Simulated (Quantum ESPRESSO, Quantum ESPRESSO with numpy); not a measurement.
# Calculated records

```cif
data_gaas
_symmetry_space_group_name_H-M 'P6_3mc'
_symmetry_Int_Tables_number 186
_cell_length_a 3.9862
_cell_length_b 3.9862
_cell_length_c 6.5706
_cell_angle_alpha 90.000
_cell_angle_beta 90.000
_cell_angle_gamma 120.000
_cell_volume 90.42
loop_
_atom_site_label
_atom_site_type_symbol
_atom_site_symmetry_multiplicity
_atom_site_Wyckoff_symbol
_atom_site_fract_x
_atom_site_fract_y
_atom_site_fract_z
_atom_site_occupancy
Ga1 Ga 2 b 0.33333 0.66667 0.00052 1
As1 As 2 b 0.33333 0.66667 0.37448 1
_calc_subject 'Carriers in GaAs (2H polytype, cell built by hand)'
_calc_method 'DFT PBEsol, scalar-relativistic, plane waves, GBRV ultrasoft pseudopotentials'
_calc_program 'Quantum ESPRESSO 7.5 and Quantum ESPRESSO with numpy post-processing'
_calc_settings_of_one_run 'cutoff 45 Ry, 9×9×6 k-mesh, fixed occupations, SCF threshold 1.00e-11 Ry'
_calc_cost '7 runs, 7.2 min in all on 4 MPI ranks of Intel Xeon at 2.70GHz, shared host (the runs of this entry)'
_calc_notes 'Semilocal functionals usually give gaps that are too small, and light masses that are too light along with them. Spin–orbit coupling is left out, which can shift and split bands of the heavier elements. The cell was built by hand with ideal stacking and relaxed free-standing, without a substrate.'
_calc_gap '0.450 eV, direct'
_calc_valence_band_maximum 'Γ'
_calc_conduction_band_minimum 'Γ'
_calc_electron_masses_m '0.0298, 0.0298, 0.0306'
_calc_hole_masses_along_100_from_the_top_branch_down_m '0.84, 0.029'
_calc_hole_masses_along_001_from_the_top_branch_down_m '0.807, 0.807'
_calc_seebeck_coefficient_at_300_k_p_type_1e19_cm_minus3_x_y_z '285, 285, 282 µV/K'
```

[Launcher and loader lines and one remark on files are left out of these logs.]

[Logs are printed without paths, hosts, clocks, repeated set-up lines and the standing remarks that a program may print on its own settings, such as how far it seeks lower states.]

[Hosts, paths, dates, database ids (printed as entryN), source tags and the programs' standing remarks are cut or masked in the printed files.]
